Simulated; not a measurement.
## 1T-ZnBr2 bilayer (AA) in a perpendicular field

What dipole does a perpendicular field induce in the 1T-ZnBr2 bilayer (AA), and does the gap follow? A positive field points along +c.

Method: plane-wave DFT, PBE-D3(BJ), built-in PAW, in the first sound run; inputs show where later runs differ.

### Step 1. The structure

The cell holds 6 atoms: 4 Br and 2 Zn. Its edges and angles: a = 3.315 Å, b = 3.315 Å, c = 48.753 Å, α = 90.0°, β = 90.0°, γ = 120.0°. Regions: layer 1: 1T-ZnBr2, 3 atoms (2 Br and 1 Zn); layer 2: 1T-ZnBr2, 3 atoms (2 Br and 1 Zn). Vacuum lies along c.

### Step 2. Relaxation

The starting cell is a guess, so the in-plane lattice and the atoms are relaxed first, with the slab cut off from its images along the normal.

The input, input.yaml:

```yaml
crystal:
  lattice:
    - [3.314594, 0.0, 0.0]
    - [-1.657297, 2.8705226072, 0.0]
    - [0.0, 0.0, 48.753265544]
  atoms:
    - { symbol: Br, position: [0.6666666667, 0.3333333333, 0.4092033585] }
    - { symbol: Zn, position: [0.0, 0.0, 0.438192522] }
    - { symbol: Br, position: [0.3333333333, 0.6666666667, 0.4671816855] }
    - { symbol: Br, position: [0.6666666667, 0.3333333333, 0.5328183145] }
    - { symbol: Zn, position: [0.0, 0.0, 0.561807478] }
    - { symbol: Br, position: [0.3333333333, 0.6666666667, 0.5907966415] }
  periodic: [true, true, false]
kpoints:
  mp_grid: { grid: [12, 12, 1] }
hamiltonian:
  xc: pbe
  dispersion: d3bj
scf:
  occupations: { method: fermi_dirac, width: 0.05 }
  convergence: { dr2_threshold: 1.0e-09 }
relax:
  f_tol: 0.004
  max_steps: 90
  cell: {}
output:
  write_potential: true
  write_density: true
  volumetric_format: npy
```

Command:

```
$ dft run input.yaml --threads 4 --pin off --max-ram 12288MiB --backend cpu --events-out ev --progress --plain --runs-dir out
```

Numbers of over 12 decimals in the logs are rounded to 6 here.

What it wrote:

```text
Warning: relax.cell: scf.convergence.dr2_threshold = 1e-9 eV is looser than the 1.68802191733e-10 eV advised for a relaxation that steers and ends on the stress (1e-10 eV for each atom of the cell: 6, times the square of relax.cell.stress_2d_tol = 0.05 N/m over 18.9 Å (the atoms' height at the walk's start and 5 Å past either face), 2.652e-2 GPa, over a crystal's default 0.05). What an SCF threshold leaves in a stress goes as its square root, and in the free energy as the threshold itself, and one threshold admits the most on a small cell: [figures from the program's tests cut] Set scf.convergence.dr2_threshold to 1.68802191733e-10 eV or tighter. [rest of the remark cut]
Engine: dft, x86_64-unknown-linux-gnu
Pseudopotentials: kind: paw
Pseudopotential: Br, paw, valence charge 7, recommended cutoff 420 eV (normal), Br.paw
Pseudopotential: Zn, paw, valence charge 12, recommended cutoff 420 eV (normal), Zn.paw
Functional definition: PBE
  parameter kappa = 0.804
  parameter beta = 0.066725
  exchange = pbe_x(kappa = kappa, mu = beta*pi^2/3)
  correlation = pbe_c(beta = beta)
Crystal: 6 atoms, lattice volume = 463.869 Å³
Basis set: ecut = 420 eV, 9211 PW (Γ), exchange–correlation on 48×48×720 points (8 copies of the dense FFT grid, shifted against one another)
Bands: 32, of which v1, the nominal top of the filled ones, is band 26 counted from 1 (25 counted from 0)
Symmetry: 12 space group operations
Space group: P-3m1 (ITA 164), of the structure as read, at distance tolerance 7.7e-5 Å
k-points: 19 of 144
Non-local potential: Br, projectors of the file, l = 0: 2, l = 1: 2, l = 2: 2
Non-local potential: Zn, projectors of the file, l = 0: 2, l = 1: 2, l = 2: 3, l = 3: 1
PAW form: soft (Blöchl's): semilocal exchange-correlation on the pseudo side does not see the compensation charge
PAW one-centre angular grid: Br, 110 points (default); XC on 64 Gauss nodes
PAW one-centre angular grid: Zn, 590 points (default); XC on 64 Gauss nodes
Initial density: superposition of atomic densities (neutral atoms: chi_scale 0, normalization atom), corrected by the library's trained network
Initial wavefunctions: pseudopotential atomic-orbital guess
Functional: x = pbe(κ = 0.804, μ = 0.219515), c = pbe(β = 0.066725)
SCF iter   1: F=—  HF=-17774.381938 eV  |F-HF|=—  |Δ(HF+E_count)|=         —  Δρ=1.20e-3  dr2=1.05e-2  ethr=1.77e-3  ⟨swp⟩=19.3  Hψ=5762  notcnv=0
preconditioner: auto → Resta (q_TF=auto, 1.894 Å⁻¹)  ε∞=2.0  [insulator: Δε(μ)=3.311 eV  Ē_g=12.207 eV  σ=0.050 eV  W_gap=1.00  n_scr=28 (ndim 8)  ℏωp=12.4 eV  f_vac=0.739  D(μ)=0.00/eV (n_scr^D=0)  ε∞_Penn≈2.0  vacuum switching on, ρ_ref=1.1e-2 e/Å³]
SCF iter   2: F=—  HF=-17774.383895 eV  |F-HF|=—  |Δ(HF+E_count)|=   1.96e-3  Δρ=4.13e-4  dr2=1.30e-3  ethr=2.01e-5  ⟨swp⟩=3.7  Hψ=1992  notcnv=0  defer=35
SCF iter   3: F=—  HF=-17774.383907 eV  |F-HF|=—  |Δ(HF+E_count)|=   1.16e-5  Δρ=3.05e-4  dr2=3.47e-4  ethr=2.50e-6  ⟨swp⟩=2.9  Hψ=1311  notcnv=0  defer=35
SCF iter   4: F=—  HF=-17774.384104 eV  |F-HF|=—  |Δ(HF+E_count)|=   1.97e-4  Δρ=1.18e-4  dr2=5.93e-5  ethr=6.67e-7  ⟨swp⟩=2.4  Hψ=1248  notcnv=0  defer=35
SCF iter   5: F=—  HF=-17774.384139 eV  |F-HF|=—  |Δ(HF+E_count)|=   3.48e-5  Δρ=5.21e-5  dr2=7.37e-6  ethr=1.14e-7  ⟨swp⟩=3.2  Hψ=1465  notcnv=0  defer=35
SCF iter   6: F=—  HF=-17774.384146 eV  |F-HF|=—  |Δ(HF+E_count)|=   6.96e-6  Δρ=9.01e-6  dr2=3.06e-7  ethr=1.42e-8  ⟨swp⟩=2.6  Hψ=1264  notcnv=0  defer=35
SCF iter   7: F=—  HF=-17774.384067 eV  |F-HF|=—  |Δ(HF+E_count)|=   7.89e-5  Δρ=5.50e-6  dr2=1.47e-7  ethr=5.89e-10  ⟨swp⟩=3.0  Hψ=1459  notcnv=0  defer=34
SCF iter   8: F=—  HF=-17774.384067 eV  |F-HF|=—  |Δ(HF+E_count)|=   3.35e-8  Δρ=1.02e-6  dr2=1.09e-8  ethr=2.83e-10  ⟨swp⟩=2.9  Hψ=1280  notcnv=0  defer=34
SCF iter   9: F=—  HF=-17774.384067 eV  |F-HF|=—  |Δ(HF+E_count)|=   6.75e-9  Δρ=7.62e-7  dr2=1.55e-9  ethr=2.09e-11  ⟨swp⟩=2.8  Hψ=1256  notcnv=0  defer=34
SCF iter  10: F=-17774.384067 eV  HF=-17774.384067 eV  |F-HF|=1.20e-10  |Δ(HF+E_count)|=   1.14e-9  Δρ=1.02e-7  dr2=3.56e-11  ethr=1.92e-12  ⟨swp⟩=11.7  Hψ=5598  notcnv=0
SCF 1 converged in 10 iterations: F = -17774.384067 eV  dr2 = 3.56e-11
  greatest PAW one-centre occupation: 0.990 electrons in one spin orbital (limit 2), on the Zn atom at site 4 (counted from 0), in its partial waves of l = 2
relax step   1: F+E_penalty+E_count = -17774.38406679 eV  Δ(F+E_penalty+E_count) = +0.000e0 eV  max|allowed force component| = 2.751e0 eV/Å  Δτ_max = 0.0000 Å  P = +36.546 N/m  Ω = 463.869 Å³  fix = [c, alpha, beta]  reactions: c +0.000 N/m  (10 SCF iters, accepted)
Crystal: 6 atoms, lattice volume = 510.139 Å³
Basis set: ecut = 420 eV, 9925 PW (Γ), exchange–correlation on 48×48×720 points (8 copies of the dense FFT grid, shifted against one another)
Initial density: handed on by an earlier stage of this run
Initial wavefunctions: those handed on with the density
iter 1 solved again at ethr=1.36e-4 eV; its pass at ethr=3.10e-3 eV (dr2=7.07e-2 eV) is discarded
SCF iter   1: F=—  HF=-17776.459972 eV  |F-HF|=—  |Δ(HF+E_count)|=         —  Δρ=2.73e-3  dr2=7.01e-2  ethr=1.36e-4  ⟨swp⟩=3.0  Hψ=5259  notcnv=0
preconditioner: auto → Resta (q_TF=auto, 1.865 Å⁻¹)  ε∞=2.1  [insulator: Δε(μ)=3.193 eV  Ē_g=11.536 eV  σ=0.050 eV  W_gap=1.00  n_scr=28 (ndim 8)  ℏωp=11.9 eV  f_vac=0.735  D(μ)=0.00/eV (n_scr^D=0)  ε∞_Penn≈2.1  vacuum switching on, ρ_ref=9.7e-3 e/Å³]
SCF iter   2: F=—  HF=-17776.445319 eV  |F-HF|=—  |Δ(HF+E_count)|=   1.47e-2  Δρ=1.34e-3  dr2=7.09e-3  ethr=1.35e-4  ⟨swp⟩=2.9  Hψ=961  notcnv=0
SCF iter   3: F=—  HF=-17776.446258 eV  |F-HF|=—  |Δ(HF+E_count)|=   9.39e-4  Δρ=4.84e-4  dr2=1.40e-3  ethr=1.36e-5  ⟨swp⟩=2.1  Hψ=1111  notcnv=0  defer=1
SCF iter   4: F=—  HF=-17776.446422 eV  |F-HF|=—  |Δ(HF+E_count)|=   1.64e-4  Δρ=2.83e-4  dr2=3.82e-4  ethr=2.69e-6  ⟨swp⟩=3.2  Hψ=1423  notcnv=0  defer=1
SCF iter   5: F=—  HF=-17776.446416 eV  |F-HF|=—  |Δ(HF+E_count)|=   6.15e-6  Δρ=6.33e-5  dr2=1.98e-5  ethr=7.35e-7  ⟨swp⟩=2.2  Hψ=1052  notcnv=0  defer=1
SCF iter   6: F=—  HF=-17776.446449 eV  |F-HF|=—  |Δ(HF+E_count)|=   3.31e-5  Δρ=2.04e-5  dr2=1.72e-6  ethr=3.80e-8  ⟨swp⟩=3.2  Hψ=1554  notcnv=0  defer=1
SCF iter   7: F=—  HF=-17776.446372 eV  |F-HF|=—  |Δ(HF+E_count)|=   7.67e-5  Δρ=5.45e-6  dr2=4.35e-7  ethr=3.31e-9  ⟨swp⟩=2.4  Hψ=1134  notcnv=0  defer=1
SCF iter   8: F=—  HF=-17776.446372 eV  |F-HF|=—  |Δ(HF+E_count)|=   8.13e-8  Δρ=2.15e-6  dr2=1.62e-8  ethr=8.37e-10  ⟨swp⟩=2.9  Hψ=1281  notcnv=0  defer=1
[...]
relax step   8: F+E_penalty+E_count = -17777.05467843 eV  Δ(F+E_penalty+E_count) = -3.019e-6 eV  max|allowed force component| = 4.959e-4 eV/Å  Δτ_max = 0.0012 Å  P = -0.003 N/m  Ω = 588.187 Å³  energy of the carried Pulay correction = -1.460e-2 eV  fix = [c, alpha, beta]  reactions: c -0.000 N/m  (5 SCF iters, accepted)
relax step   9: F+E_penalty+E_count = -17777.07710602 eV  Δ(F+E_penalty+E_count) = -2.243e-2 eV  max|allowed force component| = 4.199e-3 eV/Å  Δτ_max = 0.0000 Å  P = +0.343 N/m  Ω = 588.187 Å³  fix = [c, alpha, beta]  reactions: c +0.000 N/m  stress off target by 3.43e-1 N/m on what of the cell is left free  SCF on the basis re-selected at this cell (its energy is not comparable with the rows above)  (7 SCF iters)
relax step  10: F+E_penalty+E_count = -17777.07773213 eV  Δ(F+E_penalty+E_count) = -6.261e-4 eV  max|allowed force component| = 9.500e-4 eV/Å  Δτ_max = 0.0066 Å  P = +0.064 N/m  Ω = 591.258 Å³  energy of the carried Pulay correction = -2.132e-4 eV  fix = [c, alpha, beta]  reactions: c +0.000 N/m  (6 SCF iters, accepted)
relax step  11: F+E_penalty+E_count = -17777.07771938 eV  Δ(F+E_penalty+E_count) = +1.275e-5 eV  max|allowed force component| = 4.556e-4 eV/Å  Δτ_max = 0.0038 Å  P = -0.001 N/m  Ω = 592.008 Å³  energy of the carried Pulay correction = -2.653e-4 eV  fix = [c, alpha, beta]  reactions: c -0.000 N/m  (6 SCF iters, accepted)
Basis set: ecut = 420 eV, 11635 PW (Γ), exchange–correlation on 54×54×720 points (8 copies of the dense FFT grid, shifted against one another)
iter 1 solved again at ethr=5.26e-6 eV; its pass at ethr=3.10e-3 eV (dr2=2.74e-3 eV) is discarded
SCF iter   1: F=—  HF=-17777.075867 eV  |F-HF|=—  |Δ(HF+E_count)|=         —  Δρ=6.07e-5  dr2=4.79e-7  ethr=5.26e-6  ⟨swp⟩=4.1  Hψ=7266  notcnv=0
eigensolver tolerance schedule: the retry pair's looser diagonalisation over-reported the residual by 5712.19 of it (diagonalisation noise at an unbounded share of the residual, at the tolerance the schedule requests for it); recorded, not acted on — ethr = c·dr2/N_el stays at c = 1.0e-1
preconditioner: auto → Resta (q_TF=auto, 1.819 Å⁻¹)  ε∞=2.0  [insulator: Δε(μ)=3.399 eV  Ē_g=11.102 eV  σ=0.050 eV  W_gap=1.00  n_scr=28 (ndim 8)  ℏωp=11.0 eV  f_vac=0.733  D(μ)=0.00/eV (n_scr^D=0)  ε∞_Penn≈2.0  vacuum switching on, ρ_ref=8.9e-3 e/Å³]
SCF iter   2: F=—  HF=-17777.077201 eV  |F-HF|=—  |Δ(HF+E_count)|=   1.33e-3  Δρ=3.15e-5  dr2=3.39e-7  ethr=9.21e-10  ⟨swp⟩=5.4  Hψ=2561  notcnv=0
SCF iter   3: F=—  HF=-17777.077727 eV  |F-HF|=—  |Δ(HF+E_count)|=   5.25e-4  Δρ=1.37e-5  dr2=4.24e-8  ethr=6.53e-10  ⟨swp⟩=2.1  Hψ=1034  notcnv=0
SCF iter   4: F=—  HF=-17777.077972 eV  |F-HF|=—  |Δ(HF+E_count)|=   2.45e-4  Δρ=7.28e-7  dr2=1.86e-9  ethr=8.15e-11  ⟨swp⟩=3.1  Hψ=1471  notcnv=0
iter 5 met the thresholds in force, and the SCF goes on: an eigenvalue changes by 1.64 meV, over its tolerance of 1.06 meV (output.eigenvalues, Limitations)
SCF iter   5: F=-17777.077974 eV  HF=-17777.077973 eV  |F-HF|=8.39e-7  |Δ(HF+E_count)|=   9.78e-7  Δρ=2.56e-7  dr2=1.17e-10  ethr=1.92e-12  ⟨swp⟩=19.4  Hψ=6131  notcnv=0
SCF iter   6: F=-17777.077974 eV  HF=-17777.077974 eV  |F-HF|=6.86e-8  |Δ(HF+E_count)|=   7.70e-7  Δρ=4.59e-8  dr2=8.44e-12  ethr=1.00e-12  ⟨swp⟩=9.2  Hψ=4563  notcnv=0
SCF 12 converged in 6 iterations: F = -17777.077974 eV  dr2 = 8.44e-12
relax step  12: F+E_penalty+E_count = -17777.07797380 eV  Δ(F+E_penalty+E_count) = -2.544e-4 eV  max|allowed force component| = 4.542e-4 eV/Å  Δτ_max = 0.0000 Å  P = -0.002 N/m  Ω = 592.008 Å³  fix = [c, alpha, beta]  reactions: c -0.000 N/m  stress off target by 2.30e-3 N/m on what of the cell is left free  SCF on the basis re-selected at this cell (its energy is not comparable with the rows above)  (6 SCF iters)
basis re-selected at this cell: Δ(F+E_penalty+E_count) = -2.544e-4 eV, ΔP = -0.001 N/m vs the last step (what re-selecting the basis moved, of the pressure what is left beyond the Pulay correction that the steps carried, after the strain that the cell walked since its last selection, with what the two solves' SCF thresholds leave and, on support functions, any second-order correction that the steps lacked; it is no measure of the basis error at this ecutwfc). The dense FFT grid was sized anew with the basis: this SCF ran on 27×27×360 points, the steps before it on 25×25×360, so part of this shift can come from that change (see relax.cell in the input reference). [rest of the remark cut]
WARN: The input density's exchange-correlation potential varies sharply where the density is thin. Do not read a vacuum level from v_tot or v_xc, or from such a field of the output density. On a cell that repeats whose density bears no net charge and no dipole along the vacuum's axis use v_es (v_loc + v_h of the components); under efield.dipole_correction with no amplitude use v_es + v_field, which holds any external [...]
SCF converged after 6 iterations
an eigenvalue changed by more than its tolerance at an iteration that met the thresholds in force, so the SCF went on 1 time: the last check found none over its tolerance
Free energy (F): -17777.077974 eV
Harris-Foulkes:  -17777.077974 eV  (|F-HF|=6.86e-8)
Internal energy: -17777.077974 eV  (E = F + TS)
E sigma→0 (E₀):  -17777.077974 eV
Fermi energy:    -5.229611 eV
--- Per-component energies (eV) ---
  E_band       = -620.660050
  E_kinetic    = 794.113562
  E_local      = -173299.054604  (includes V_loc(G=0)·N_el)
  E_nonlocal   = 1518.627812
  E_hartree    = 85867.697628
  E_xc         = -1328.618645
  E_vxc        = -513.596776  (∫ρ·V_xc dr)
  E_paw        = -12651.802011  (= ΣΔE_a)
  E_vpaw       = -856.144780  (= ΣTr[D̂ρ^β])
  E_aug_tail   = -0.000784  (compensation charges beyond the density's cutoff)
  E_ewald      = 81323.388732
  E_disp       = -1.429664  (pairwise vdW)
  E_smearing   = -0.000000  (= −TS)
  E_closure    = 0.000000  (closes the sum)
  Σ components = -17777.077974   (vs F -17777.077974, Δ=0.00e0)
--- Forces (eV/Å), atoms counted from 1 ---
  atom   1  Br     0.00000000     0.00000000     0.00039373
  atom   2  Zn     0.00000000    -0.00000000     0.00045422
  atom   3  Br     0.00000000    -0.00000000     0.00009213
  atom   4  Br    -0.00000000     0.00000000    -0.00009213
  atom   5  Zn    -0.00000000     0.00000000    -0.00045422
  atom   6  Br     0.00000000    -0.00000000    -0.00039373
  max |Σ_I F_I| component: 3.70e-17 eV/Å
--- 2D stress c σ (N/m, compression-positive) ---
       -0.002297       0.000000       0.000000
        0.000000      -0.002297       0.000000
        0.000000       0.000000      -0.000000
  P = ½ c Tr σ = -0.0023 N/m
--- Band table (eV; the first three rows and the last of 19) ---
  k-point 0: bands = [... 22 lower, -7.0372, -7.0372, -6.9950, -6.9950, -3.5723, -2.9929, -1.4332 (-1.4331°), -1.4054 (-1.4054°), ... 2 higher]
  k-point 1: bands = [... 22 lower, -7.2471, -7.2044, -7.0225, -6.9717, -3.2636, -2.7989, -1.0998 (-1.0998°), -1.0729 (-1.0729°), ... 2 higher]
  k-point 2: bands = [... 22 lower, -7.6663, -7.3682, -7.0444, -6.9759, -2.7372, -2.5337, -0.6996 (-0.6996°), -0.5828 (-0.5828°), ... 2 higher]
  k-point 18: bands = [... 22 lower, -7.7883, -7.7883, -7.4563, -7.4563, -2.8789, -2.5493, 0.3778, 0.3778, ... 2 higher]
  ° read free of the cell's end (the report's vacuum.weakly_bound_levels)
--- Relaxed structure (10 steps of the walk, 10 accepted, 2 SCFs on fresh bases) ---
  F+E_penalty+E_count = -17777.07797380 eV   max|allowed force component| = 4.542e-4 eV/Å   (the final SCF, on the basis selected at the relaxed cell)
  cell:  # Å, volume = 592.0082 Å³
    - [3.744524, 0, 0]
    - [-1.872262, 3.242853, 0]
    - [0, 0, 48.753265544]
  atoms:
    - { symbol: Br, position: [0.666667, 0.333333, 0.405419] }
    - { symbol: Zn, position: [-4.089009102338049e-18, 0, 0.436024] }
    - { symbol: Br, position: [0.333333, 0.666667, 0.466529] }
    - { symbol: Br, position: [0.666667, 0.333333, 0.533471] }
    - { symbol: Zn, position: [4.089009102338054e-18, 0, 0.563976] }
    - { symbol: Br, position: [0.333333, 0.666667, 0.594581] }
```

It took 45 s on 4 threads of AMD EPYC 9R14 (Zen 4), shared host; peak memory 1.2 GiB; 2.8 min of CPU time.

The steps of the relaxation:

```
step  energy less that of the first step (eV)  largest force component (eV/Å)  volume (Å³)
   1                                   0.0000                          2.7508       463.87
   2                                  -2.0623                          0.6366       510.14
   3                                  -2.5632                          0.4211       558.02
   4                                  -2.6560                          0.0761       586.31
   5                                  -2.6696                          0.0203       589.13
   6                                  -2.6705                          0.0040       588.42
   7                                  -2.6706                          0.0045       588.17
   8                                  -2.6706                          0.0005       588.19
  9*                                  -2.6930                          0.0042       588.19
  10                                  -2.6937                          0.0009       591.26
  11                                  -2.6937                          0.0005       592.01
 12*                                  -2.6939                          0.0005       592.01
```

Relaxation steps marked * repeat the geometry before them on a plane-wave basis chosen anew for their cell, so energy and pressure can jump there.

The run keeps the 12 symmetry operations that it works with, so distortions that break them were not tested.

```
cell as run  before  after   change
      a (Å)   3.315  3.745  +13.0 %
      b (Å)   3.315  3.745  +13.0 %
```

The atoms that moved most (Å, along periodic axes as changes of fractional coordinates times the final cell, across vacuum about the mean position):

```
atom     dx     dy      dz  length
 Br6  0.000  0.000   0.185   0.185
 Br1  0.000  0.000  -0.185   0.185
 Zn2  0.000  0.000  -0.106   0.106
 Zn5  0.000  0.000   0.106   0.106
 Br4  0.000  0.000   0.032   0.032
 Br3  0.000  0.000  -0.032   0.032
```

The relaxed structure:

```cif
data_structure
_symmetry_space_group_name_H-M 'P 1'
_symmetry_Int_Tables_number 1
_cell_length_a 3.7445
_cell_length_b 3.7445
_cell_length_c 48.7533
_cell_angle_alpha 90.000
_cell_angle_beta 90.000
_cell_angle_gamma 120.000
_cell_volume 592.01
loop_
_atom_site_label
_atom_site_type_symbol
_atom_site_fract_x
_atom_site_fract_y
_atom_site_fract_z
_atom_site_occupancy
Br1 Br 0.66667 0.33333 0.40542 1
Zn2 Zn 0.00000 0.00000 0.43602 1
Br3 Br 0.33333 0.66667 0.46653 1
Br4 Br 0.66667 0.33333 0.53347 1
Zn5 Zn 0.00000 0.00000 0.56398 1
Br6 Br 0.33333 0.66667 0.59458 1
```

Numbers from this step:

```yaml
gap_on_the_k_mesh: 3.399 eV
```

The lattice constant a goes from 3.315 to 3.745 Å.

(Part 1 of 5 ends here.)

[Logs are printed without paths, hosts, clocks, repeated set-up lines and the standing remarks that a program may print on its own settings, such as how far it seeks lower states.]

[Hosts, paths, dates, database ids (printed as entryN), source tags and the programs' standing remarks are cut or masked in the printed files.]

[Maps of the electrostatic potential energy from the program leave out the sawtooth potential of an applied field or a dipole correction, so their vacuum need not be flat; planar profiles and work functions include it.]
